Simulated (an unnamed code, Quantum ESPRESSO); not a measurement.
# Sr(100), 5 layers, one monolayer of Cl on top sites: vacuum level and surface dipole, part 3 of 6

How much energy does it take to lift an electron out of Sr(100), 5 layers, one monolayer of Cl on top sites, and how far do the settings matter?

Quantum ESPRESSO 7.5; plane-wave DFT, PBE, GBRV ultrasoft pseudopotentials; geometry and cross-check by the unnamed code with PAW datasets.

So far. Step 4 (Potential by pp.x): The vacuum is flat to 2.0 meV/Å, so its level is well defined. Inside the slab the curve depends on the local part of the pseudopotentials; only the vacuum level has a meaning of its own. Step 5 (Macroscopic average): Where the running mean is not flat inside, average.x's window, rounded to the grid, doesn't match the spacings there.

## 6. Valence density

The density shows how far the electrons spill into the vacuum.

Input file rho.in:

```
&inputpp
  prefix = 'scf'
  outdir = './out'
  filplot = 'rho.dat'
  plot_num = 0
/
```

Launch:

```bash
OMP_NUM_THREADS=1 mpirun -n 4 pp.x -in rho.in > rho.out
```

The program printed:

```text
[banner, memory and clock lines left out]
Program POST-PROC v.7.5 starts

          URL

     ./out/scf.save/

     IMPORTANT: XC functional enforced from input :
     Exchange-correlation= PBE
                           (   1   4   3   4   0   0   0)
     Any further DFT definition will be discarded
     Please, verify this is what you really want

     negative rho (up, down):  3.363E-01 0.000E+00

     Adding external electric field

     Computed dipole along edir(3) :
        Dipole               -0.9858 Ry au,         -2.5056 Debye
        Dipole field         -0.0032 Ry au,

        Potential amp.        0.3603 Ry
        Total length         56.5285 bohr

     Calling punch_plot, plot_num =   0
     Writing data to file  rho.dat
     Message from routine chdens:
     namelist plot not found or invalid, exiting
```

This step gave:

| Property | Result |
| --- | --- |
| electrons by integration | 57.00 e |

The valence density, planar mean oscillates, so the rows of the table below give means over windows of 1 Å about each position, cut where the curve ends. Its maxima inside the range that stand out by 2 % of the span (Å: e/Å³): 8.1: 0.339, 8.5: 0.341, 11.1: 0.340, 11.5: 0.339, 14.1: 0.338, 14.7: 0.339, 17.2: 0.339, 17.7: 0.337, 20.5: 0.331, 21.0: 0.326, 23.0: 0.256. Its minima: 8.3: 0.326, 9.8: 0.0462, 11.3: 0.327, 12.8: 0.0447, 14.4: 0.327, 15.9: 0.0456, 17.4: 0.324, 19.0: 0.0383, 20.8: 0.315, 21.9: 0.0580.

Mean over planes. The valence density, planar mean by z; means over each step:

```
z (Å)  valence density, planar mean (e/Å³)
    2                               5.3e-6
    3                               3.7e-5
    4                               2.4e-4
    5                              0.00140
    6                              0.00676
    7                               0.0405
    8                                0.287
    9                                0.189
   10                               0.0597
   11                                0.281
   12                                0.200
   13                               0.0561
   14                                0.271
   15                                0.211
   16                               0.0548
   17                                0.258
   18                                0.221
   19                               0.0432
   20                                0.168
   21                                0.285
   22                               0.0857
   23                                0.231
   24                                0.127
   25                              0.00674
   26                               2.2e-4
   27                               7.4e-6
```

Valence density in the ca plane at fractional y = 0.000, with atoms of Sr and Cl within 0.2 Å of it. It is the smooth field of the valence electrons, not physical close to the nuclei.

Ten even steps from '0' (-1.0 e/Å³) to '9' (2.5 e/Å³), each cell a mean:
```
97884333333333334896964477675332222222222222
68753333333333333578643356654332222222222222
34433333333333333334333334433332222222222222
33333333333333333333333333333322222222222222
33333333333333333333333333332222222222222222
33333333333333333333332333322222222222222222
33333333333333333333333333333222222222222222
33333333333333333333333333333322222222222222
46543333333333333456533345543332222222222222
89974333333333333699953467764332222222222222
91495333333333334960974575275332222222222222
```
Columns run along c (16.0 Å, from fractional 0.45 to 0.96 of the cell), rows up along a (4.3 Å). Atoms in or near the plane, at fractional coordinates: Sr at (0.46, 0.00), Sr at (0.67, 0.00), Cl at (0.75, 0.00).

The density integrates to 57.000 electrons, as the 57 of the input ask.

## 7. Projections on atomic orbitals

Projections on atomic orbitals tell which layers and orbitals hold the states near the zero of energy.

Input file pdos.in:

```
&projwfc
  prefix = 'scf'
  outdir = './out'
  filpdos = 'pdos'
  Emin = -7.87
  Emax = 4.13
  DeltaE = 0.1
  ngauss = 0
  degauss = 0.01
/
```

Launch:

```bash
OMP_NUM_THREADS=1 mpirun -n 4 projwfc.x -in pdos.in > pdos.out
```

The program printed:

```text
[banner, memory and clock lines left out]
Program PROJWFC v.7.5 starts

          URL

     ./out/scf.save/

     IMPORTANT: XC functional enforced from input :
     Exchange-correlation= PBE
                           (   1   4   3   4   0   0   0)
     Any further DFT definition will be discarded
     Please, verify this is what you really want

     negative rho (up, down):  3.363E-01 0.000E+00

     Adding external electric field

     Computed dipole along edir(3) :
        Dipole               -0.9858 Ry au,         -2.5056 Debye
        Dipole field         -0.0032 Ry au,

        Potential amp.        0.3603 Ry
        Total length         56.5285 bohr

     Gaussian broadening (read from input): ngauss,degauss=   0    0.010000

     Calling projwave ....
     one sub-group per band group will be used

     linear algebra parallelized on   4 procs

  Problem Sizes
  natomwfc =           69
  nx       =           35
  nbnd     =           35
  nkstot   =           20
  npwx     =         4246
  nkb      =          108

     Atomic states used for projection
     (read from pseudopotential files):

     state #   1: atom   1 (Sr ), wfc  1 (l=0 m= 1)
     state #   2: atom   1 (Sr ), wfc  2 (l=1 m= 1)
     state #   3: atom   1 (Sr ), wfc  2 (l=1 m= 2)
     state #   4: atom   1 (Sr ), wfc  2 (l=1 m= 3)
     state #   5: atom   1 (Sr ), wfc  3 (l=2 m= 1)
     state #   6: atom   1 (Sr ), wfc  3 (l=2 m= 2)
     state #   7: atom   1 (Sr ), wfc  3 (l=2 m= 3)
     state #   8: atom   1 (Sr ), wfc  3 (l=2 m= 4)
     state #   9: atom   1 (Sr ), wfc  3 (l=2 m= 5)
     state #  10: atom   1 (Sr ), wfc  4 (l=0 m= 1)
     state #  11: atom   1 (Sr ), wfc  5 (l=1 m= 1)
     state #  12: atom   1 (Sr ), wfc  5 (l=1 m= 2)
     state #  13: atom   1 (Sr ), wfc  5 (l=1 m= 3)
     state #  14: atom   2 (Sr ), wfc  1 (l=0 m= 1)
     state #  15: atom   2 (Sr ), wfc  2 (l=1 m= 1)
     state #  16: atom   2 (Sr ), wfc  2 (l=1 m= 2)
     state #  17: atom   2 (Sr ), wfc  2 (l=1 m= 3)
     state #  18: atom   2 (Sr ), wfc  3 (l=2 m= 1)
     state #  19: atom   2 (Sr ), wfc  3 (l=2 m= 2)
     state #  20: atom   2 (Sr ), wfc  3 (l=2 m= 3)
     state #  21: atom   2 (Sr ), wfc  3 (l=2 m= 4)
     state #  22: atom   2 (Sr ), wfc  3 (l=2 m= 5)
     state #  23: atom   2 (Sr ), wfc  4 (l=0 m= 1)
     state #  24: atom   2 (Sr ), wfc  5 (l=1 m= 1)
     state #  25: atom   2 (Sr ), wfc  5 (l=1 m= 2)
     state #  26: atom   2 (Sr ), wfc  5 (l=1 m= 3)
     state #  27: atom   3 (Sr ), wfc  1 (l=0 m= 1)
     state #  28: atom   3 (Sr ), wfc  2 (l=1 m= 1)
     state #  29: atom   3 (Sr ), wfc  2 (l=1 m= 2)
     state #  30: atom   3 (Sr ), wfc  2 (l=1 m= 3)
     state #  31: atom   3 (Sr ), wfc  3 (l=2 m= 1)
     state #  32: atom   3 (Sr ), wfc  3 (l=2 m= 2)
     state #  33: atom   3 (Sr ), wfc  3 (l=2 m= 3)
     state #  34: atom   3 (Sr ), wfc  3 (l=2 m= 4)
     state #  35: atom   3 (Sr ), wfc  3 (l=2 m= 5)
     state #  36: atom   3 (Sr ), wfc  4 (l=0 m= 1)
     state #  37: atom   3 (Sr ), wfc  5 (l=1 m= 1)
     state #  38: atom   3 (Sr ), wfc  5 (l=1 m= 2)
     state #  39: atom   3 (Sr ), wfc  5 (l=1 m= 3)
     state #  40: atom   4 (Sr ), wfc  1 (l=0 m= 1)
     state #  41: atom   4 (Sr ), wfc  2 (l=1 m= 1)
     state #  42: atom   4 (Sr ), wfc  2 (l=1 m= 2)
     state #  43: atom   4 (Sr ), wfc  2 (l=1 m= 3)
     state #  44: atom   4 (Sr ), wfc  3 (l=2 m= 1)
     state #  45: atom   4 (Sr ), wfc  3 (l=2 m= 2)
     state #  46: atom   4 (Sr ), wfc  3 (l=2 m= 3)
     state #  47: atom   4 (Sr ), wfc  3 (l=2 m= 4)
     state #  48: atom   4 (Sr ), wfc  3 (l=2 m= 5)
     state #  49: atom   4 (Sr ), wfc  4 (l=0 m= 1)
     state #  50: atom   4 (Sr ), wfc  5 (l=1 m= 1)
     state #  51: atom   4 (Sr ), wfc  5 (l=1 m= 2)
     state #  52: atom   4 (Sr ), wfc  5 (l=1 m= 3)
     state #  53: atom   5 (Sr ), wfc  1 (l=0 m= 1)
     state #  54: atom   5 (Sr ), wfc  2 (l=1 m= 1)
     state #  55: atom   5 (Sr ), wfc  2 (l=1 m= 2)
     state #  56: atom   5 (Sr ), wfc  2 (l=1 m= 3)
     state #  57: atom   5 (Sr ), wfc  3 (l=2 m= 1)
     state #  58: atom   5 (Sr ), wfc  3 (l=2 m= 2)
     state #  59: atom   5 (Sr ), wfc  3 (l=2 m= 3)
     state #  60: atom   5 (Sr ), wfc  3 (l=2 m= 4)
     state #  61: atom   5 (Sr ), wfc  3 (l=2 m= 5)
     state #  62: atom   5 (Sr ), wfc  4 (l=0 m= 1)
     state #  63: atom   5 (Sr ), wfc  5 (l=1 m= 1)
     state #  64: atom   5 (Sr ), wfc  5 (l=1 m= 2)
     state #  65: atom   5 (Sr ), wfc  5 (l=1 m= 3)
     state #  66: atom   6 (Cl ), wfc  1 (l=0 m= 1)
     state #  67: atom   6 (Cl ), wfc  2 (l=1 m= 1)
     state #  68: atom   6 (Cl ), wfc  2 (l=1 m= 2)
     state #  69: atom   6 (Cl ), wfc  2 (l=1 m= 3)

[... projections of each state ...]
Lowdin Charges:

     Atom #   1: total charge =   9.9456, s =  2.5485,
     Atom #   1: total charge =   9.9456, p =  6.7173, pz=  2.1834, px=  2.2669, py=  2.2669,
     Atom #   1: total charge =   9.9456, d =  0.6799, dz2=  0.1154, dxz=  0.0950, dyz=  0.0950, dx2-y2=  0.1805, dxy=  0.1941,
     Atom #   2: total charge =  10.0469, s =  2.3680,
     Atom #   2: total charge =  10.0469, p =  6.7550, pz=  2.2580, px=  2.2485, py=  2.2485,
     Atom #   2: total charge =  10.0469, d =  0.9240, dz2=  0.2016, dxz=  0.1735, dyz=  0.1735, dx2-y2=  0.1657, dxy=  0.2097,
     Atom #   3: total charge =  10.0112, s =  2.3702,
     Atom #   3: total charge =  10.0112, p =  6.7435, pz=  2.2582, px=  2.2426, py=  2.2426,
     Atom #   3: total charge =  10.0112, d =  0.8975, dz2=  0.2007, dxz=  0.1686, dyz=  0.1686, dx2-y2=  0.1583, dxy=  0.2014,
     Atom #   4: total charge =  10.0342, s =  2.4048,
     Atom #   4: total charge =  10.0342, p =  6.8043, pz=  2.2826, px=  2.2609, py=  2.2609,
     Atom #   4: total charge =  10.0342, d =  0.8252, dz2=  0.1826, dxz=  0.1652, dyz=  0.1652, dx2-y2=  0.1371, dxy=  0.1752,
     Atom #   5: total charge =   9.8567, s =  2.3230,
     Atom #   5: total charge =   9.8567, p =  6.5882, pz=  2.2138, px=  2.1872, py=  2.1872,
     Atom #   5: total charge =   9.8567, d =  0.9456, dz2=  0.3094, dxz=  0.2529, dyz=  0.2529, dx2-y2=  0.0859, dxy=  0.0445,
     Atom #   6: total charge =   7.0521, s =  1.7603,
     Atom #   6: total charge =   7.0521, p =  5.2919, pz=  1.7974, px=  1.7472, py=  1.7472,
     Atom #   6: total charge =   7.0521, d =  0.0000, dz2=  0.0000, dxz=  0.0000, dyz=  0.0000, dx2-y2=  0.0000, dxy=  0.0000,
     Spilling Parameter:   0.0009
```

Read from the output:

* spilling of the projection: 9.00e-4

Projected DOS an atom over height of the atomic layer and energy from the Fermi level. Columns are the atomic layers from the bottom up.

Ten even steps from '_' (0.00 states/eV) to '@' (6.20 states/eV), each cell a mean:
```
++------..__
::::::::____
......::..__
........__..
..........##
________..@@
__________::
____________
____________
____________
____________
____________
____________
____________
____________
____________
____________
____________
____________
____________
____________
____________
```
Columns: height of the atomic layer (Å) from 8.3 to 23.3 (not evenly spaced); rows upwards: energy from the Fermi level (eV) from -8.00 to 0.600.

The atomic orbitals miss 0.1 % of the occupied states; for empty states the projections can miss much more.

## 8. Ground state: open boundaries by the effective screening medium

The effective screening medium with bc1 puts vacuum on both sides and removes the images along the normal. The slab must sit about z = 0, symmetry is kept, and the .esm1 file holds the planar potential.

Input file esm.in:

```
&control
  prefix = 'esm'
  outdir = './out'
  pseudo_dir = './pseudo'
  calculation = 'scf'
  tprnfor = .true.
/
&system
  ibrav = 0
  nat = 6
  ntyp = 2
  ecutwfc = 40
  ecutrho = 200
  occupations = 'smearing'
  smearing = 'mv'
  degauss = 0.02
  assume_isolated = 'esm'
  esm_bc = 'bc1'
/
&electrons
  conv_thr = 1e-07
  mixing_beta = 0.4
  electron_maxstep = 120
  mixing_mode = 'local-TF'
/
ATOMIC_SPECIES
  Sr  87.6200  sr_pbe_v1.uspp.F.UPF
  Cl  35.4500  cl_pbe_v1.4.uspp.F.UPF
CELL_PARAMETERS angstrom
  4.29920922960000 0.00000000000000 0.00000000000000
  0.00000000000000 4.29920922960000 0.00000000000000
  0.00000000000000 0.00000000000000 31.16000000000000
ATOMIC_POSITIONS crystal
  Sr  0.000000000000 0.000000000000 -0.240018086339
  Sr  0.500000000000 0.500000000000 -0.142457110739
  Sr  0.000000000000 0.000000000000 -0.044896135139
  Sr  0.500000000000 0.500000000000 0.053066506760
  Sr  -0.000000000000 0.000000000000 0.160002138064
  Cl  -0.000000000000 0.000000000000 0.240018086339
K_POINTS automatic
  6 6 1 0 0 0
```

Launch:

```bash
OMP_NUM_THREADS=1 mpirun -n 4 pw.x -nk 2 -in esm.in > esm.out
```

The program printed:

```text
[banner, memory and clock lines left out]
Program PWSCF v.7.5 starts
[citation notice left out]

[...]
Message from routine setup:
[...]
bravais-lattice index     =            0
     lattice parameter (alat)  =       8.1243  a.u.
     unit-cell volume          =    3886.6122 (a.u.)^3
     number of atoms/cell      =            6
     number of atomic types    =            2
     number of electrons       =        57.00
     number of Kohn-Sham states=           35
     kinetic-energy cutoff     =      40.0000  Ry
     charge density cutoff     =     200.0000  Ry
     scf convergence threshold =      1.0E-07
     mixing beta               =       0.4000
     number of iterations used =            8  local-TF  mixing
     Exchange-correlation=  SLA  PW   PBX  PBC
                           (   1   4   3   4   0   0   0)

     Effective Screening Medium Method
     Boundary Conditions: Vacuum-Slab-Vacuum
     total charge in unit cell        =   0.0000
     grid points for fit at edges     =        4

[...]
PseudoPot. # 1 for Sr read from file:
     ./pseudo/sr_pbe_v1.uspp.F.UPF
     Pseudo is Ultrasoft + core correction, Zval = 10.0
     Generated by new atomic code, or converted to UPF format
     Using radial grid of  883 points,  6 beta functions with:
                l(1) =   0
                l(2) =   0
                l(3) =   1
                l(4) =   1
                l(5) =   2
                l(6) =   2
     Q(r) pseudized with  6 coefficients,  rinner =    1.400   1.400   1.400
                                                       1.400   1.400

     PseudoPot. # 2 for Cl read from file:
     ./pseudo/cl_pbe_v1.4.uspp.F.UPF
     Pseudo is Ultrasoft + core correction, Zval =  7.0
     Generated by new atomic code, or converted to UPF format
     Using radial grid of  909 points,  6 beta functions with:
                l(1) =   0
                l(2) =   0
                l(3) =   1
                l(4) =   1
                l(5) =   2
                l(6) =   2
     Q(r) pseudized with  8 coefficients,  rinner =    1.300   1.300   1.300
                                                       1.300   1.300

     atomic species   valence    mass     pseudopotential
     Sr               10.00    87.62000     Sr( 1.00)
     Cl                7.00    35.45000     Cl( 1.00)

      8 Sym. Ops. (no inversion) found

[...]
number of k points=    10  Marzari-Vanderbilt smearing, width (Ry)=  0.0200
[...]
Dense  grid:   185601 G-vectors     FFT dimensions: (  40,  40, 270)

     Smooth grid:   132889 G-vectors     FFT dimensions: (  36,  36, 240)

     Initial potential from superposition of free atoms

     starting charge      56.8317, renormalised to      57.0000

     negative rho (up, down):  3.272E-01 0.000E+00
     Starting wfcs are   69 randomized atomic wfcs

     Self-consistent Calculation

     iteration #  1     ecut=    40.00 Ry     beta= 0.40
     Davidson diagonalization with overlap
     ethr =  1.00E-02,  avg # of iterations =  2.0

     negative rho (up, down):  3.297E-01 0.000E+00

     total energy              =    -384.11243471 Ry
     estimated scf accuracy    <       1.20248982 Ry

     iteration #  2     ecut=    40.00 Ry     beta= 0.40
[...]
negative rho (up, down):  3.352E-01 0.000E+00

[...]
total energy              =    -384.05429969 Ry
     estimated scf accuracy    <       0.52934544 Ry

     iteration #  3     ecut=    40.00 Ry     beta= 0.40
[...]
negative rho (up, down):  3.411E-01 0.000E+00

[...]
total energy              =    -384.06734948 Ry
     estimated scf accuracy    <       0.12006959 Ry

     iteration #  4     ecut=    40.00 Ry     beta= 0.40
[...]
negative rho (up, down):  3.399E-01 0.000E+00

[...]
total energy              =    -384.11519457 Ry
     estimated scf accuracy    <       0.06846330 Ry

     iteration #  5     ecut=    40.00 Ry     beta= 0.40
[...]
negative rho (up, down):  3.401E-01 0.000E+00

[...]
total energy              =    -384.11044469 Ry
     estimated scf accuracy    <       0.04113554 Ry

     iteration #  6     ecut=    40.00 Ry     beta= 0.40
[...]
negative rho (up, down):  3.409E-01 0.000E+00

[...]
total energy              =    -384.13257170 Ry
     estimated scf accuracy    <       0.07244354 Ry

[...]
iteration # 44     ecut=    40.00 Ry     beta= 0.40
[...]
negative rho (up, down):  3.390E-01 0.000E+00

[...]
total energy              =    -384.12461246 Ry
     estimated scf accuracy    <       0.00000016 Ry

     iteration # 45     ecut=    40.00 Ry     beta= 0.40
[...]
negative rho (up, down):  3.390E-01 0.000E+00

[...]
total energy              =    -384.12461152 Ry
     estimated scf accuracy    <       0.00000027 Ry

     iteration # 46     ecut=    40.00 Ry     beta= 0.40
[...]
negative rho (up, down):  3.390E-01 0.000E+00

[...]
total energy              =    -384.12461322 Ry
     estimated scf accuracy    <       0.00000025 Ry

     iteration # 47     ecut=    40.00 Ry     beta= 0.40
[...]
negative rho (up, down):  3.390E-01 0.000E+00

[...]
End of self-consistent calculation

          k = 0.0000 0.0000 0.0000 ( 16579 PWs)   bands (ev):

   -42.2476 -41.7979 -41.7133 -41.6795 -40.7521 -24.2636 -24.1438 -24.1438
   -23.7894 -23.7341 -23.7341 -23.7120 -23.6527 -23.6527 -23.6345 -23.6052
   -23.6052 -22.8215 -22.8215 -22.8213 -17.9611  -8.5191  -8.0214  -7.3406
    -6.7465  -6.2893  -6.0912  -6.0912  -5.6787  -4.6419  -4.6280  -4.3255
    -3.7975  -3.7956  -3.2453

          k = 0.0000 0.1667 0.0000 ( 16595 PWs)   bands (ev):

   -42.2466 -41.7968 -41.7121 -41.6786 -40.7510 -24.2611 -24.1677 -24.1417
   -23.7854 -23.7612 -23.7313 -23.7113 -23.6764 -23.6499 -23.6352 -23.6232
   -23.6048 -22.8459 -22.8195 -22.8186 -17.9516  -8.2377  -7.7613  -7.1356
    -6.6463  -6.2837  -6.0879  -6.0761  -5.4265  -4.6620  -4.5246  -4.3724
    -3.9244  -3.8209  -3.4122

[...]
the Fermi energy is    -5.0928 ev

!    total energy              =    -384.12461075 Ry
     estimated scf accuracy    <       0.00000007 Ry
     smearing contrib. (-TS)   =      -0.00248016 Ry
     internal energy E=F+TS    =    -384.12213060 Ry

     The total energy is F=E-TS. E is the sum of the following terms:
     one-electron contribution =    6671.21238873 Ry
     hartree contribution      =   -3348.00234888 Ry
     xc contribution           =    -100.05381175 Ry
     ewald contribution        =   -3607.27835870 Ry

     convergence has been achieved in  47 iterations

     negative rho (up, down):  3.390E-01 0.000E+00

     Forces acting on atoms (cartesian axes, Ry/au):

     atom    1 type  1   force =     0.00000000    0.00000000    0.00295135
     atom    2 type  1   force =     0.00000000    0.00000000   -0.00273444
     atom    3 type  1   force =     0.00000000    0.00000000   -0.00057255
     atom    4 type  1   force =     0.00000000    0.00000000    0.00003480
     atom    5 type  1   force =     0.00000000    0.00000000    0.00080489
     atom    6 type  2   force =     0.00000000    0.00000000   -0.00012156

     Total force =     0.004145     Total SCF correction =     0.000895
     SCF correction compared to forces is large: reduce conv_thr to get better values

[...]
```

Read from the output:

| Property | Result |
| --- | --- |
| Fermi energy | -5.093 eV |
| vacuum line at the lower end of the cell, over the Fermi level | 2.529 eV |
| vacuum line at the upper end of the cell, over the Fermi level | 7.656 eV |

The potential energy, planar mean oscillates, so the rows of the table below give means over windows of 3.17 Å about each position, cut where the curve ends. Its maxima inside the range that stand out by 2 % of the span (Å: eV): -6.0: 0.775, -2.9: 0.708, 0.1: 0.827, 3.4: 1.49, 6.6: 4.07. Its minima: -7.5: -12.6, -4.4: -12.1, -1.4: -12.3, 1.6: -12.3, 5.0: -12.4, 7.5: -2.44.

Electrostatic potential energy of an electron; zero at the Fermi level. The potential energy, planar mean by z; means over each step:

```
 z (Å)  potential energy, planar mean (eV)
-14.00                                2.53
-10.83                                2.35
 -7.66                               -3.96
 -4.49                               -3.78
 -1.32                               -3.81
  1.85                               -3.70
  5.02                               -3.06
  8.19                                4.22
 11.36                                7.66
 14.54                                7.66
```

The vacuum levels are read from the outermost 0.7 Å of the cell on either side.

The run needed 47 iterations to bring the estimated error under 1e-07 Ry; the largest force on any atom, held or free, is 0.08 eV/Å.

The upper level is 7.656 eV against 7.646 eV from the periodic run.

(Continued in part 4 of 6.)

[Logs are printed without paths, hosts, clocks, repeated set-up lines and the standing remarks that a program may print on its own settings, such as how far it seeks lower states.]

[Hosts, paths, dates, database ids (printed as entryN), source tags and the programs' standing remarks are cut or masked in the printed files.]

[Maps of the electrostatic potential energy from the unnamed code leave out the sawtooth potential of an applied field or a dipole correction, so their vacuum need not be flat; planar profiles and work functions include it.]
